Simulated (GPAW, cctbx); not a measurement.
## CaCu2Bi2: deformation density and structure factors from DFT

Question: by how much does bonding change the X-ray structure factors of CaCu2Bi2, how firmly does DFT give the change, and what does a routine refinement make of it?

The cell comes from substitution in a known structure type and wasn't matched to any measured phase. All numbers below are calculated.

## Step 1: Relax the structure

The density hangs on the geometry, so cell and atoms are relaxed first, with the symmetry held. The cutoff is set higher than for the density because stress converges slowly with plane waves.

Settings: GPAW 26.7.0, PBE, 570 eV, 5×5×5 k-points, Fermi–Dirac width 0.1 eV, BFGS to 0.03 eV/Å.

```text
cell
1.0
     0.000000000   -4.377000000    0.000000000
     4.377000000    0.000000000    0.000000000
    -2.188500000    2.188500000    5.443500000
Bi Cu Ca
2 2 1
Direct
0.378500000 0.378500000 0.757000000
0.621500000 0.621500000 0.243000000
0.250000000 0.750000000 0.500000000
0.750000000 0.250000000 0.500000000
0.000000000 0.000000000 0.000000000
```

```console
$ OMP_NUM_THREADS=1 mpirun -n 4 gpaw python run.py > gpaw.log
```

```text
BFGS:    0      -18.309736        3.174615
BFGS:    1      -18.649072        2.530643
BFGS:    2      -19.066927        1.543212
BFGS:    3      -19.258620        0.941090
...
BFGS:   14      -19.561890        0.296965
BFGS:   15      -19.580166        0.084912
BFGS:   16      -19.583046        0.028578
cell  4.3149 4.3149 7.2780  107.24 107.24 90.00
volume 123.020 A^3, largest force 0.024 eV/A, largest stress 0.07 GPa
```

The cell moved far, while the k-mesh and basis were chosen for the start, so the final shape may be somewhat biased.

After 16 steps the volume has changed by +18.0 % and the energy by -1.273 eV; the largest stress left is 0.07 GPa. It took 5.3 min on 4 cores of Intel(R) Xeon(R) Platinum 8488C (Sapphire Rapids) (shared host), peak memory 1.6 GiB.

Relaxed structure: I4/mmm (no. 139), a = 4.3149 Å, b = 4.3149 Å, c = 13.2151 Å, α = 90.00°, β = 90.00°, γ = 90.00°.

```
atom  mult.    x  y       z
 Bi1      4    0  0  0.3748
 Cu1      4  1/2  0     1/4
 Ca1      2    0  0       0
```

## Step 2: The all-electron density

X-rays see the whole electron density, so the PAW density is rebuilt with its core regions. Subtracting spherical free atoms from the same code cancels the cores and leaves the deformation density Δρ, the part due to bonding.

Settings: PBE, 450 eV, 6×6×6 k-points, Fermi–Dirac width 0.1 eV; primitive cell of 5 atoms.

```console
$ OMP_NUM_THREADS=1 mpirun -n 4 gpaw python run.py > gpaw.log
```

```text
|iter:   1|       0s |  -20.859051 | +0.19 |       |
|iter:   2|       3s |  -20.264769 | -1.15 | -1.21 |
|iter:   3|       6s |  -19.626197 | -1.01 | -1.31 |
...
|iter:   9|      21s |  -19.422518c| -6.10 | -3.68 |
|iter:  10|      23s |  -19.422517c| -7.25 | -4.49c|
|iter:  11|      25s |  -19.422517c| -7.75c| -4.88c|
```

```text
gpts.py:43: UserWarning: Initial realspace grid (24,24,36) inconsistent with symmetries.
gpts.py:43: UserWarning: Initial realspace grid (24,24,36) inconsistent with symmetries.
gpts.py:43: UserWarning: Initial realspace grid (24,24,36) inconsistent with symmetries.
gpts.py:43: UserWarning: Initial realspace grid (24,24,36) inconsistent with symmetries.
gpts.py:70: UserWarning: Using symmetrized grid: (36,36,36).
gpts.py:70: UserWarning: Using symmetrized grid: (36,36,36).
gpts.py:70: UserWarning: Using symmetrized grid: (36,36,36).
gpts.py:70: UserWarning: Using symmetrized grid: (36,36,36).
grid (72, 72, 72)  electrons 244.000  moved by bonding 0.865 e
deformation density beyond 0.5 A of the nuclei: max 0.062, min -0.114 e/A^3
atom        x       y       z   Voronoi charge  moment
Bi1    0.3747  0.3747  0.7495     -0.084       0.00
Bi2    0.6253  0.6253  0.2505     -0.084       0.00
Cu3    0.2500  0.7500  0.5000     -0.018       0.00
Cu4    0.7500  0.2500  0.5000     -0.018       0.00
Ca5    0.0000  0.0000  0.0000      0.204       0.00
mean inner potential of superposed free atoms 18.386 V
total magnetic moment 0.000 muB
```

Deformation density in a plane through the shortest contact of the Bi atom at the origin, in 0.01 e/Å³ (clipped at ±99); x from -1.6 to 4.3 Å, y from 2.4 down to -2.4 Å:

```text
  0  -9   .   .  -6   0   0   0  -1  -2  -2  -2  -2  -1  -1  -1
  1  -4  -7  -6  -1   1   0   0  -1  -1  -1  -1   0   0   0   0
  1   1   2   3   3   1   0   0   0   0   0   0   1   1   1   0
  1   2   3   3   1  -1  -1   0   0   0   0   0   1   1   1   0
  1   1   1   0  -2  -3  -4   0   1   0  -3  -4  -1   1   1   0
  1   1   0  -4   .  -3  -3   1   3  -2  -9   .  -7  -2   0   0
  1   1   1   .   .   .  -2   2   4  -4   .   .   .  -4   0   0
  1   0   0  -3   .  -4   0   2   3  -2  -7   .  -8  -2   0   0
  1   1  -1   0   0   1   0   2   2   1  -2  -3   0   1   1   0
  1   1   1   0   0   1   1   1   1   2   2   3   4   2   0   0
 -1   0   1   1   1   1   0   0   1   1   2   2   1  -2  -3  -2
 -1  -1   1   1   0   0   0   0   0   1   1   0  -3  -3  -3  -3
 -3   1   0   1   0  -1  -1  -1   0   1   0  -1   .   .  -3  -1
```

Atoms in or within 0.15 Å of the plane: Bi (0.0, 0.0), Cu (2.7, 0.0) Å. Dots mark points within about 0.45 Å of a nucleus; large values next to them are atomic features.

Bi gains most (-0.08 e) and Ca loses most (+0.20 e), as electronegativity suggests. Along the shortest contact from the Bi atom at the map's origin, Bi–Cu at 2.72 Å, Δρ is +0.04 e/Å³ at the midpoint: little piles up between the atoms. At the midpoints of other shortest contacts it is +0.03 (Cu–Cu, 3.05 Å) and +0.01 (Bi–Bi, 3.31 Å) e/Å³. Point values carry grid noise of about 0.01 e/Å³. The run needed 11 iterations, 42 s.

## Step 3: From the density to structure factors

The Fourier components of Δρ, added to those of the free atoms, give the static X-ray structure factors; the Mott–Bethe relation turns them into the Fourier components V of the potential that fast electrons feel.

```text
static structure factors of the conventional cell: F in electrons, V (Mott-Bethe) in volts
   h  k  l      d  |F| table  |F| free   |F| DFT   change   |V| free  |V| DFT  change %
   0  0  2  6.6075    75.907    75.692    75.667   -0.025     1.099    1.119      1.9
   1  0  1  4.1018   183.399   183.175   183.315    0.140     3.515    3.471     -1.2
   0  0  4  3.3038   164.374   164.551   164.866    0.315     2.327    2.263     -2.7
   1  0  3  3.0825   239.144   239.060   239.094    0.034     6.514    6.508     -0.1
   1  1  0  3.0511   223.998   224.306   224.590    0.283     5.496    5.447     -0.9
   1  1  2  2.7700   125.803   125.298   124.953   -0.345     4.239    4.289      1.2
   1  0  5  2.2538   219.452   219.390   219.465    0.075     5.064    5.057     -0.1
   1  1  4  2.2415   336.744   336.006   334.983   -1.023     6.738    6.833      1.4
   0  0  6  2.2025    60.472    59.817    59.144   -0.673     1.180    1.241      5.2
   2  0  0  2.1574   386.932   386.195   385.258   -0.937     8.828    8.909      0.9
   2  0  2  2.0509    62.290    61.622    60.922   -0.700     1.208    1.263      4.5
   2  1  1  1.9094   159.061   159.017   158.756   -0.261     2.403    2.420      0.7
   2  0  4  1.8064   149.181   149.749   150.073    0.324     1.595    1.576     -1.2
   1  1  6  1.7858   109.194   108.596   108.219   -0.377     3.002    3.025      0.7
```

The largest X-ray change is -1.02 e on 114, 0.3 % of |F|. For electrons V goes as (Z − F)/g², so a change of F counts against Z − F, which is small at low angle and wherever the atoms' terms cancel: |V| of 006 moves by +5.2 % (1.18 to 1.24 V) against -1.1 % in |F|. The last three rows still change by up to 0.38 e; the table stops while the angles are still low. The tabulated Hartree–Fock atoms differ from the free DFT atoms by up to 0.74 e, so the choice of reference atom matters too.

## Step 4: The functional ladder

The same geometry is run with other functionals, to see whether the bonding signal is larger than the spread between approximations. Free atoms are LDA for LDA and PBE otherwise; meta-GGAs and hybrids keep PBE cores. Any other changed setting is in the row's label.

```
 run  ΔF 114 (e)  ΔF 200 (e)  ΔF 202 (e)  q(Bi) (e)  moved (e)  time
 PBE      -1.023      -0.937      -0.700     -0.084      0.865  42 s
 LDA      -1.019      -0.933      -0.696     -0.083      0.865  32 s
SCAN      -1.022      -0.864      -0.633     -0.127      0.892  93 s
```

At the base's settings ΔF(114) spans -1.023 to -1.019 e, a spread of 0 % of the PBE value; over the three listed reflections the spread is at most 10 %, so sign and size hold across the functionals. Times are from shared hosts.

## Step 5: Refining ordinary atoms against data with bonding

Routine crystallography fits spherical atoms. To see the bias, intensities are simulated from tabulated atoms plus the DFT change ΔF, so that bonding alone can misfit (5692 reflections of the full sphere, merged to the counts below, to 0.45 Å, 1 % proportional noise plus counting noise, assumed isotropic U as listed, Δρ smeared by the mean U) and refined with cctbx over different ranges.

```csv
range,data,R1,GooF,U Bi1 (true 0.0037),U Cu1 (true 0.0056),U Ca1 (true 0.0063),largest shift (Å),"Δρ max, min (e/Å³)"
all data,467,0.0029,1.00,0.0037,0.0056,0.0063,0.0000,"0.40, -0.56"
"low resolution, d > 0.84",88,0.0028,1.24,0.0036,0.0055,0.0062,0.0000,"0.19, -0.32"
"high order, d < 0.75",350,0.0030,0.93,0.0037,0.0056,0.0063,0.0000,"0.49, -0.34"
"occupancies free, d > 0.7",145,0.0025,1.06,0.0037,0.0054,0.0066,0.0000,"0.18, -0.33"
```

With all data GooF is 1.00, so at this noise the bonding hardly shows; the top residual peak, near noise level, lies 0.70 Å from Ca and 2.88 Å from Bi. No U is off by more than 3 s.u. at low resolution. With Bi1 held at 1 and the scale free, the other occupancies refine to Cu1 0.995(0.002) and Ca1 1.009(0.004), within three s.u. of full.

## Step 6: Answer

Bonding moves 0.86 e in the primitive cell of CaCu2Bi2 and changes the structure factors of the conventional cell in the table above by at most 1.02 e (114, 0.3 %), and among reflections above 2 % of the strongest by up to 1.1 % (202). The shortest bond, Bi–Cu, has Δρ = +0.04 e/Å³ at its midpoint. At the base's settings ΔF(114) spans -1.023 to -1.019 e, a spread of 0 % of the PBE value; over the three listed reflections the spread is at most 10 %, so sign and size hold across the functionals. With all data GooF is 1.00, so at this noise the bonding hardly shows. Limits: static density, frozen cores, no spin–orbit coupling.

[Outputs are excerpts: Python notices, other lines and further rows are left out; steps that failed or that the build refused (PBEsol, TPSS) are not shown.]

[Logs are printed without paths, hosts, clocks, repeated set-up lines and the standing remarks that a program may print on its own settings, such as how far it seeks lower states.]
